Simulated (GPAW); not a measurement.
# A Mn chain with one O atom in line: converging a transmission, part 3 of 4

How do the numerical settings move the conductance of a Mn chain with one O atom in line?

GPAW 26.7.0; GPAW LCAO, PAW setups; Landauer transmission from Green's functions with principal layers (ASE), zero bias.

So far, conductance (G₀): step 2 (the reference run) 1.22; step 6 (k-points along the lead 30) 1.17; step 8 (smearing 0.01 eV) 1.46; step 9 (smearing 0.03 eV) 1.39; step 10 (smearing 0.2 eV) 1.03.

### Step 11. Varying the smearing: width = 0.4

File run.py:

```python
import json
import numpy as np
from ase import Atoms
from ase.transport.calculators import TransportCalculator
from gpaw import GPAW, FermiDirac
from gpaw.lcao.tools import get_lcao_hamiltonian
from scipy.linalg import eigh

# The junction with lead layers at both ends, along the third cell vector
device = Atoms(
    ['Mn', 'Mn', 'Mn', 'Mn', 'Mn', 'Mn', 'O', 'Mn', 'Mn', 'Mn', 'Mn', 'Mn', 'Mn'],
    positions=[
        [4.50000, 4.50000, 1.25000],
        [4.50000, 4.50000, 3.75000],
        [4.50000, 4.50000, 6.25000],
        [4.50000, 4.50000, 8.75000],
        [4.50000, 4.50000, 11.25000],
        [4.50000, 4.50000, 13.75000],
        [4.50000, 4.50000, 15.43990],
        [4.50000, 4.50000, 17.12980],
        [4.50000, 4.50000, 19.62980],
        [4.50000, 4.50000, 22.12980],
        [4.50000, 4.50000, 24.62980],
        [4.50000, 4.50000, 27.12980],
        [4.50000, 4.50000, 29.62980]],
    cell=[[9.0, 0.0, 0.0], [0.0, 9.0, 0.0], [0.0, 0.0, 30.8798]],
    pbc=True,
    magmoms=[4.0, 4.0, 4.0, 4.0, 4.0, 4.0, 0.0, 4.0, 4.0, 4.0, 4.0, 4.0, 4.0])

# One principal layer of the lead: the first 4 atoms of the device
lead = Atoms(
    ['Mn', 'Mn', 'Mn', 'Mn'],
    positions=[
        [4.50000, 4.50000, 1.25000],
        [4.50000, 4.50000, 3.75000],
        [4.50000, 4.50000, 6.25000],
        [4.50000, 4.50000, 8.75000]],
    cell=[[9.0, 0.0, 0.0], [0.0, 9.0, 0.0], [0.0, 0.0, 10.0]],
    pbc=True,
    magmoms=[4.0, 4.0, 4.0, 4.0])

settings = dict(mode='lcao', basis='dzp', xc='LDA', h=0.18,
                occupations=FermiDirac(0.4), maxiter=250,
                mixer=dict(beta=0.05, nmaxold=8, weight=100.0),
                convergence=dict(density=0.0001))
energies = np.arange(-2, 2 + 1e-9, 0.05)
eta = 0.0001
n1, n2 = 1, 1
# k and -k transmit alike, so half of the mesh across the current serves
mesh = [(i, j) for i in range(n1) for j in range(n2) if (i, j) <= (-i % n1, -j % n2)]
weights = np.array([1 if (i, j) == (-i % n1, -j % n2) else 2 for i, j in mesh]) / (n1 * n2)


def ground_state(atoms, size, txt):
    atoms.calc = GPAW(kpts={'size': size, 'gamma': True}, symmetry={'tolerance': 1e-3}, txt=txt, **settings)
    atoms.get_potential_energy()
    return atoms.calc.get_fermi_level()


def blocks(atoms, fermi, points, nz, cells):
    """H - E_F S and S between cell 0 and the cells above it, at each point across the current."""
    kz = np.arange(nz) / nz
    calc = atoms.calc.fixed_density(kpts=[(*k, z) for k in points for z in kz], symmetry='off', txt=None)
    H, S = get_lcao_hamiltonian(calc)
    H = (H - fermi * S).reshape(len(H), len(points), nz, *S.shape[1:])
    S = S.reshape(H.shape[1:])
    phases = [np.exp(-2j * np.pi * kz * R) / nz for R in cells]
    return [(np.einsum('skzij,z->ksij', H, p), np.einsum('kzij,z->kij', S, p)) for p in phases]


def pair(a, b):
    return np.block([[a, b], [b.T.conj(), a]])


def count_channels(h, s, cells, nk=240):
    """Half the number of times that the lead's bands cross each energy, unfolded to its shortest repeat."""
    b = len(h) // cells
    bands = []
    for k in (np.arange(nk + 1) + 0.5) / nk:
        hk, sk = h[:b, :b].copy(), s[:b, :b].copy()
        for R in range(1, cells):
            phase, block = np.exp(2j * np.pi * k * R), slice(R * b, (R + 1) * b)
            hk += h[:b, block] * phase + (h[:b, block] * phase).T.conj()
            sk += s[:b, block] * phase + (s[:b, block] * phase).T.conj()
        bands.append(eigh(hk, sk, eigvals_only=True))
    below = np.array(bands)[:, :, None] < energies
    return (below[1:] != below[:-1]).sum((0, 1)) / 2


fermi_lead = ground_state(lead, (1, 1, 11), 'lead.txt')
fermi_device = ground_state(device, (1, 1, 3), 'device.txt')
T, channels, eigen, tail, misfit, shifts = [], [], [], 0.0, 0.0, []
for first in range(0, len(mesh), 328):
    points = [(i / n1, j / n2) for i, j in mesh[first:first + 328]]
    (H0k, S0k), (H1k, S1k), (H2k, _) = blocks(lead, fermi_lead, points, 5, range(3))
    [(Hk, Sk)] = blocks(device, fermi_device, points, 2, [0])
    tail = max(tail, abs(H2k).max())
    for H0, S0, H1, S1, H, S in zip(H0k, S0k, H1k, S1k, Hk, Sk):
        n = len(S0)
        # Shift the lead onto the potential of the device's first layer
        shift = ((H[:, 0, 0] - H0[:, 0, 0]) / S0[0, 0]).real.mean()
        shifts.append(shift)
        misfit = max(misfit, abs(H[:, :n, :n] - H0 - shift * S0).max())
        Tk, Ck, Ek = [], [], []
        for s in range(len(H)):
            t = s % len(H0)  # a lead without moments serves both spins
            h1, s1 = pair(H0[t] + shift * S0, H1[t] + shift * S1), pair(S0, S1)
            leads = dict(h1=h1, s1=s1, energies=energies, eta=eta, eta1=eta, eta2=eta)
            calc = TransportCalculator(h=H[s], s=S, eigenchannels=0, **leads)
            Tk.append(calc.get_transmission())
            Ck.append(count_channels(h1, s1, 8))
        T.append(Tk)
        channels.append(Ck)
        eigen.append(Ek)
T, channels = np.array(T), np.array(channels)
mean, open_channels = np.einsum('kse,k->se', T, weights), np.einsum('kse,k->se', channels, weights)

print(f'basis functions: device {len(S)}, principal layer {n}')
print(f'Fermi level: lead {fermi_lead:.4f} eV, device {fermi_device:.4f} eV; lead shifted by {np.mean(shifts):.4f} eV')
print(f'largest coupling past the next layer {tail:.2e} eV, largest misfit of the first layer {misfit:.3f} eV')
print('  E-E_F (eV)   ' + 'T up        T down      channels up  channels down')
for e, t, c in zip(energies, mean.T, open_channels.T):
    print(f'{e:10.3f}  ', *[f'{x:11.4e}' for x in t], *[f'{x:9.4f}' for x in c])

kT = 8.617333e-5 * 77
fine = np.linspace(energies[0], energies[-1], 4001)
both = np.exp(np.interp(fine, energies, np.log(np.maximum(mean.sum(0) * 2 / len(mean), 1e-30))))
fermi = lambda mu: 1 / (1 + np.exp(np.clip((fine - mu) / kT, -200, 200)))
slope = fermi(0) * (1 - fermi(0)) / kT
G = np.trapezoid(both * slope, fine) / 2
seebeck = -np.trapezoid(both * slope * fine, fine) / (2 * G * 77) * 1e6
print(f'conductance at 77 K: {G:.5g} G0 a cell; thermopower {seebeck:.4g} uV/K')
bias = [0.1, 0.2, 0.5, 1.0, 1.5, 2.0]
current = [38.74 * np.trapezoid(both * (fermi(V / 2) - fermi(-V / 2)), fine) for V in bias]
for V, I in zip(bias, current):
    print(f'current from the zero-bias T(E) at {V} V: {I:.5g} uA')
zero = abs(energies).argmin()
json.dump(dict(energies=energies.tolist(), T=mean.tolist(), channels=open_channels.tolist(), G=G, seebeck=seebeck,
               bias=bias, current=current, tail=tail, misfit=misfit, shift=np.mean(shifts), n_device=len(S), n_lead=n,
               fermi=[fermi_lead, fermi_device], energy=device.get_potential_energy(),
               moments=device.get_magnetic_moments().tolist(), mesh=mesh, weights=weights.tolist(),
               T_k=T[:, :, zero].tolist(), eigen=np.array(eigen[0]).tolist()), open('result.json', 'w'))
```

The run is started by

```sh
$ OMP_NUM_THREADS=1 OPENBLAS_NUM_THREADS=1 python run.py
```

The log of the run:

```text
basis functions: device 361, principal layer 116
Fermi level: lead -2.7771 eV, device -2.8426 eV; lead shifted by 0.0084 eV
largest coupling past the next layer 1.49e-07 eV, largest misfit of the first layer 0.044 eV
  E-E_F (eV)   T up        T down      channels up  channels down
    -2.000    2.9208e+00  3.4666e-02    4.0000    1.0000
    -1.950    2.8939e+00  3.6771e-02    4.0000    1.0000
    -1.900    2.8594e+00  3.8820e-02    4.0000    1.0000
[...]
1.950    2.8047e-01  6.6491e-01    2.0000    1.0000
     2.000    2.7847e-01  6.8465e-01    2.0000    1.0000
conductance at 77 K: 0.37389 G0 a cell; thermopower -17.16 uV/K
current from the zero-bias T(E) at 0.1 V: 3.2645 uA
current from the zero-bias T(E) at 0.2 V: 8.3115 uA
current from the zero-bias T(E) at 0.5 V: 28.747 uA
current from the zero-bias T(E) at 1.0 V: 65.866 uA
current from the zero-bias T(E) at 1.5 V: 104.95 uA
current from the zero-bias T(E) at 2.0 V: 144.28 uA
```

Wall time 3.8 min (1 thread of Arm Neoverse V2, shared host); peak memory 2.1 GiB.

Each spin. Transmission, zone mean against energy, zero at the Fermi level:

```tsv
energy (eV)	T, spin up	T, spin down
-2.00	2.92	0.0347
-1.90	2.86	0.0388
-1.80	2.77	0.0427
-1.70	2.65	0.0463
-1.55	2.40	0.0508
-1.45	2.14	0.0533
-1.35	1.74	0.0553
-1.25	1.07	0.0568
-1.15	0.463	0.0579
-1.05	0.512	0.0586
-0.90	0.934	0.0588
-0.80	0.994	0.0586
-0.70	0.906	0.0583
-0.60	0.788	0.0580
-0.50	0.686	0.0581
-0.40	0.606	0.0594
-0.25	0.518	0.0674
-0.15	0.475	0.0848
-0.05	0.440	0.149
0.00	0.425	0.286
0.05	0.410	0.975
0.15	0.385	2.48
0.25	0.363	2.76
0.40	0.333	2.86
0.50	0.315	2.87
0.60	0.298	2.87
0.70	0.281	2.86
0.80	0.264	2.83
0.90	0.272	2.81
1.05	0.328	2.77
1.15	0.348	2.72
1.25	0.363	2.64
1.35	0.371	2.49
1.45	0.374	2.22
1.55	0.369	1.57
1.70	0.348	1.00
1.80	0.324	0.957
1.90	0.293	0.625
2.00	0.278	0.685
```

The conductance, 0.374 G₀, lies 69 % below that of the base run.

### Step 12. Convergence in the smearing

The runs and the base run on one axis.

This step: convergence of the conductance (GPAW 26.7.0).

Table of conductance by smearing:

```tsv
smearing (eV)	conductance (G₀)
0.010	1.46
0.030	1.39
0.100	1.22
0.200	1.03
0.400	0.374
```

### Step 13. Varying the broadening: eta = 1e-06

The broadening keeps the Green's functions finite; too large a value absorbs electrons where channels are open and leaks them where none are.

This step: GPAW LCAO, PAW setups; Landauer transmission from Green's functions with principal layers (ASE), zero bias (GPAW 26.7.0).

Changes to run.py since step 11:

```diff
@@ -42,3 +42,3 @@
 settings = dict(mode='lcao', basis='dzp', xc='LDA', h=0.18,
-                occupations=FermiDirac(0.4), maxiter=250,
+                occupations=FermiDirac(0.1), maxiter=250,
                 mixer=dict(beta=0.05, nmaxold=8, weight=100.0),
@@ -46,3 +46,3 @@
 energies = np.arange(-2, 2 + 1e-9, 0.05)
-eta = 0.0001
+eta = 1e-06
 n1, n2 = 1, 1
```

The log of the run:

```text
basis functions: device 361, principal layer 116
Fermi level: lead -2.4588 eV, device -2.5614 eV; lead shifted by -0.0132 eV
largest coupling past the next layer 1.47e-07 eV, largest misfit of the first layer 0.061 eV
  E-E_F (eV)   T up        T down      [channel counts left out]
    -2.000    2.1376e+00  4.1116e-02
    -1.950    2.0345e+00  4.3083e-02
    -1.900    1.9281e+00  4.4909e-02
    -1.850    1.8205e+00  4.6590e-02
    -1.800    1.6553e+00  4.8126e-02
    -1.750    1.5978e+00  4.9520e-02
    -1.700    1.0292e+00  5.0777e-02
    -1.650    1.3941e+00  5.1907e-02
    -1.600    1.3005e+00  5.2918e-02
    -1.550    1.2100e+00  5.3818e-02
    -1.500    1.1118e+00  5.4615e-02
    -1.450    9.0339e-01  5.5318e-02
    -1.400    7.4693e-01  5.5931e-02
    -1.350    6.4004e-01  5.6461e-02
    -1.300    7.1390e-01  5.6910e-02
    -1.250    8.4646e-01  5.7284e-02
[...]
1.650    3.0275e-01  1.0183e+00
     1.700    2.8554e-01  1.0102e+00
     1.750    2.7433e-01  6.6348e-01
     1.800    2.7187e-01  7.2387e-01
     1.850    2.6808e-01  7.6115e-01
     1.900    2.6313e-01  7.8381e-01
     1.950    2.5719e-01  7.9615e-01
     2.000    2.5044e-01  8.0037e-01
conductance at 77 K: 1.2268 G0 a cell; thermopower -0.1582 uV/K
current from the zero-bias T(E) at 0.1 V: 9.6018 uA
current from the zero-bias T(E) at 0.2 V: 18.087 uA
current from the zero-bias T(E) at 0.5 V: 38.113 uA
current from the zero-bias T(E) at 1.0 V: 70.66 uA
current from the zero-bias T(E) at 1.5 V: 105.7 uA
current from the zero-bias T(E) at 2.0 V: 144.57 uA
```

Elapsed: 3.9 min, on 1 thread; peak memory 2.1 GiB.

This step gave:

| Item | Value |
| --- | --- |
| conductance | 1.227 G₀ |
| largest coupling past the next principal layer | 1.47e-7 eV |
| largest misfit of the first principal layer | 0.06051 eV |
| shift that aligns the lead | -0.01319 eV |
| transmission at the Fermi level, spin up | 0.3529 |
| transmission at the Fermi level, spin down | 2.081 |

Each spin. The transmission, zone mean by energy, zero at the Fermi level:

```tsv
energy (eV)	T, spin up	T, spin down
-2.00	2.14	0.0411
-1.90	1.93	0.0449
-1.80	1.66	0.0481
-1.70	1.03	0.0508
-1.65	1.39	0.0519
-1.55	1.21	0.0538
-1.45	0.903	0.0553
-1.35	0.640	0.0565
-1.25	0.846	0.0573
-1.15	0.992	0.0578
-1.10	0.998	0.0580
-1.05	0.973	0.0581
-0.90	0.829	0.0581
-0.80	0.730	0.0579
-0.70	0.646	0.0580
-0.60	0.577	0.0586
-0.50	0.520	0.0606
-0.40	0.473	0.0659
-0.25	0.418	0.0945
-0.15	0.388	0.273
-0.05	0.364	2.17
0.00	0.353	2.08
0.05	0.343	2.21
0.15	0.325	2.46
0.25	0.308	2.48
0.40	0.286	2.54
0.50	0.272	2.62
0.60	0.259	2.68
0.70	0.287	2.73
0.80	0.323	2.77
0.90	0.354	2.82
1.05	0.376	2.94
1.10	0.377	2.89
1.15	0.377	2.84
1.25	0.370	2.60
1.35	0.361	1.03
1.45	0.348	1.03
1.55	0.329	1.02
1.70	0.286	1.01
1.80	0.272	0.724
1.90	0.263	0.784
2.00	0.250	0.800
```

Not self-consistent under bias; the bias window is split evenly. Table of current through one cell, from the zero-bias transmission by bias:

```tsv
bias (V)	current through one cell, from the zero-bias transmission (μA)
0.100	9.60
0.200	18.1
0.500	38.1
1.000	70.7
1.500	106
2.000	145
```

The conductance, 1.23 G₀, lies 0.5 % above that of the base run.

### Step 14. Varying the broadening: eta = 0.001

Changes to run.py since step 13:

```diff
@@ -46,3 +46,3 @@
 energies = np.arange(-2, 2 + 1e-9, 0.05)
-eta = 1e-06
+eta = 0.001
 n1, n2 = 1, 1
```

The log of the run:

```text
basis functions: device 361, principal layer 116
Fermi level: lead -2.4588 eV, device -2.5614 eV; lead shifted by -0.0132 eV
largest coupling past the next layer 1.47e-07 eV, largest misfit of the first layer 0.061 eV
  E-E_F (eV)   T up        T down      [channel counts left out]
    -2.000    2.0826e+00  4.0589e-02
    -1.950    1.9819e+00  4.2541e-02
    -1.900    1.8780e+00  4.4356e-02
    -1.850    1.7729e+00  4.6027e-02
    -1.800    1.6051e+00  4.7554e-02
    -1.750    1.5554e+00  4.8941e-02
    -1.700    1.4197e+00  5.0193e-02
    -1.650    1.3563e+00  5.1319e-02
    -1.600    1.2645e+00  5.2326e-02
    -1.550    1.1751e+00  5.3224e-02
    -1.500    1.0767e+00  5.4019e-02
    -1.450    8.6531e-01  5.4721e-02
    -1.400    7.2512e-01  5.5333e-02
    -1.350    6.2333e-01  5.5862e-02
    -1.300    7.0239e-01  5.6312e-02
    -1.250    8.3297e-01  5.6686e-02
[...]
1.650    2.9827e-01  9.9444e-01
     1.700    2.8131e-01  9.2627e-01
     1.750    2.7049e-01  6.4994e-01
     1.800    2.6811e-01  7.1148e-01
     1.850    2.6441e-01  7.4924e-01
     1.900    2.5957e-01  7.7225e-01
     1.950    2.5375e-01  7.8488e-01
     2.000    2.4713e-01  7.8937e-01
conductance at 77 K: 1.1657 G0 a cell; thermopower -0.8372 uV/K
current from the zero-bias T(E) at 0.1 V: 9.0935 uA
current from the zero-bias T(E) at 0.2 V: 17.125 uA
current from the zero-bias T(E) at 0.5 V: 36.497 uA
current from the zero-bias T(E) at 1.0 V: 68.285 uA
current from the zero-bias T(E) at 1.5 V: 102.59 uA
current from the zero-bias T(E) at 2.0 V: 140.66 uA
```

Wall time 3.6 min (1 thread); peak memory 2.1 GiB.

Numbers from this step:

```yaml
conductance: 1.166 G₀
transmission_at_the_fermi_level_spin_up: 0.3502
transmission_at_the_fermi_level_spin_down: 1.967
```

Each spin. Table of transmission, zone mean by energy, zero at the Fermi level:

```tsv
energy (eV)	T, spin up	T, spin down
-2.00	2.08	0.0406
-1.85	1.77	0.0460
-1.70	1.42	0.0502
-1.60	1.26	0.0523
-1.45	0.865	0.0547
-1.30	0.702	0.0563
-1.15	0.977	0.0572
-1.10	0.984	0.0574
-1.05	0.961	0.0575
-0.90	0.819	0.0575
-0.75	0.680	0.0573
-0.60	0.572	0.0580
-0.50	0.515	0.0600
-0.35	0.449	0.0703
-0.20	0.399	0.123
-0.05	0.361	1.99
0.00	0.350	1.97
0.05	0.340	2.11
0.20	0.314	2.39
0.35	0.291	2.44
0.50	0.269	2.55
0.60	0.257	2.61
0.75	0.301	2.68
0.90	0.349	2.75
1.05	0.371	2.83
1.10	0.372	2.81
1.15	0.371	2.76
1.30	0.361	2.69
1.45	0.343	1.01
1.60	0.313	1.00
1.70	0.281	0.926
1.85	0.264	0.749
2.00	0.247	0.789
```

Not self-consistent under bias; the bias window is split evenly. Table of current through one cell, from the zero-bias transmission by bias:

```tsv
bias (V)	current through one cell, from the zero-bias transmission (μA)
0.100	9.09
0.200	17.1
0.500	36.5
1.000	68.3
1.500	103
2.000	141
```

The conductance, 1.17 G₀, lies 4.5 % below that of the base run.

### Step 15. Varying the broadening: eta = 0.01

Changes to run.py since step 14:

```diff
@@ -46,3 +46,3 @@
 energies = np.arange(-2, 2 + 1e-9, 0.05)
-eta = 0.001
+eta = 0.01
 n1, n2 = 1, 1
```

The log of the run:

```text
basis functions: device 361, principal layer 116
Fermi level: lead -2.4588 eV, device -2.5614 eV; lead shifted by -0.0132 eV
largest coupling past the next layer 1.47e-07 eV, largest misfit of the first layer 0.061 eV
  E-E_F (eV)   T up        T down      [channel counts left out]
    -2.000    1.6475e+00  3.6138e-02
    -1.950    1.5664e+00  3.7966e-02
    -1.900    1.4827e+00  3.9673e-02
[...]
1.950    2.2480e-01  6.9082e-01
     2.000    2.1922e-01  6.9727e-01
conductance at 77 K: 0.75362 G0 a cell; thermopower -5.417 uV/K
current from the zero-bias T(E) at 0.1 V: 5.7995 uA
current from the zero-bias T(E) at 0.2 V: 11.171 uA
current from the zero-bias T(E) at 0.5 V: 26.032 uA
current from the zero-bias T(E) at 1.0 V: 51.865 uA
current from the zero-bias T(E) at 1.5 V: 80.345 uA
current from the zero-bias T(E) at 2.0 V: 112.03 uA
```

The job ended after 3.6 min (1 thread; peak memory 2.1 GiB).

Each spin. The transmission, zone mean by energy, zero at the Fermi level:

```tsv
energy (eV)	T, spin up	T, spin down
-2.000	1.65	0.0361
-1.800	1.30	0.0427
-1.600	0.983	0.0473
-1.400	0.563	0.0502
-1.200	0.807	0.0519
-1.100	0.869	0.0523
-1.000	0.824	0.0524
-0.800	0.660	0.0523
-0.600	0.528	0.0528
-0.400	0.436	0.0591
-0.200	0.372	0.108
0.000	0.327	1.19
0.200	0.293	1.76
0.400	0.265	1.93
0.600	0.239	2.08
0.800	0.284	2.18
1.000	0.324	2.22
1.100	0.329	2.19
1.200	0.327	2.00
1.400	0.309	0.905
1.600	0.274	0.857
1.800	0.237	0.610
2.000	0.219	0.697
```

The conductance, 0.754 G₀, lies 38 % below that of the base run.

### Step 16. Broadening: eta = 0.05

Changes to run.py since step 15:

```diff
@@ -46,3 +46,3 @@
 energies = np.arange(-2, 2 + 1e-9, 0.05)
-eta = 0.01
+eta = 0.05
 n1, n2 = 1, 1
```

The log of the run:

```text
basis functions: device 361, principal layer 116
Fermi level: lead -2.4588 eV, device -2.5614 eV; lead shifted by -0.0132 eV
largest coupling past the next layer 1.47e-07 eV, largest misfit of the first layer 0.061 eV
  E-E_F (eV)   T up        T down      [channel counts left out]
    -2.000    5.8898e-01  2.1724e-02
    -1.950    5.5784e-01  2.3055e-02
    -1.900    5.2561e-01  2.4319e-02
[...]
1.950    1.3141e-01  3.9837e-01
     2.000    1.2886e-01  4.0699e-01
conductance at 77 K: 0.22015 G0 a cell; thermopower -5.542 uV/K
current from the zero-bias T(E) at 0.1 V: 1.713 uA
current from the zero-bias T(E) at 0.2 V: 3.4774 uA
current from the zero-bias T(E) at 0.5 V: 9.3245 uA
current from the zero-bias T(E) at 1.0 V: 20.86 uA
current from the zero-bias T(E) at 1.5 V: 34.389 uA
current from the zero-bias T(E) at 2.0 V: 49.581 uA
```

Run time: 3.6 min. Hardware: 1 thread; peak memory 2.1 GiB.

Each spin. Transmission, zone mean against energy, zero at the Fermi level:

```tsv
energy (eV)	T, spin up	T, spin down
-2.000	0.589	0.0217
-1.800	0.458	0.0266
-1.600	0.330	0.0303
-1.400	0.236	0.0328
-1.200	0.444	0.0343
-1.050	0.511	0.0348
-1.000	0.507	0.0349
-0.800	0.442	0.0348
-0.600	0.369	0.0348
-0.400	0.313	0.0378
-0.200	0.272	0.0572
0.000	0.241	0.199
0.200	0.216	0.486
0.400	0.195	0.669
0.600	0.175	0.799
0.800	0.179	0.874
0.900	0.187	0.888
1.000	0.193	0.881
1.200	0.191	0.739
1.400	0.177	0.546
1.600	0.153	0.452
1.800	0.136	0.330
2.000	0.129	0.407
```

The conductance, 0.220 G₀, lies a factor of 5.5 below that of the base run.

### Step 17. Convergence in the broadening

The runs and the base run on one axis.

This step: convergence of the conductance (GPAW 26.7.0).

The conductance by log10 of the broadening in eV:

```tsv
log10 of the broadening in eV	conductance (G₀)
-6.00	1.23
-4.00	1.22
-3.00	1.17
-2.00	0.754
-1.30	0.220
```

[end of part 3 of 4]

[Logs are printed without paths, hosts, clocks, repeated set-up lines and the standing remarks that a program may print on its own settings, such as how far it seeks lower states.]

[Hosts, paths, dates, database ids (printed as entryN), source tags and the programs' standing remarks are cut or masked in the printed files.]
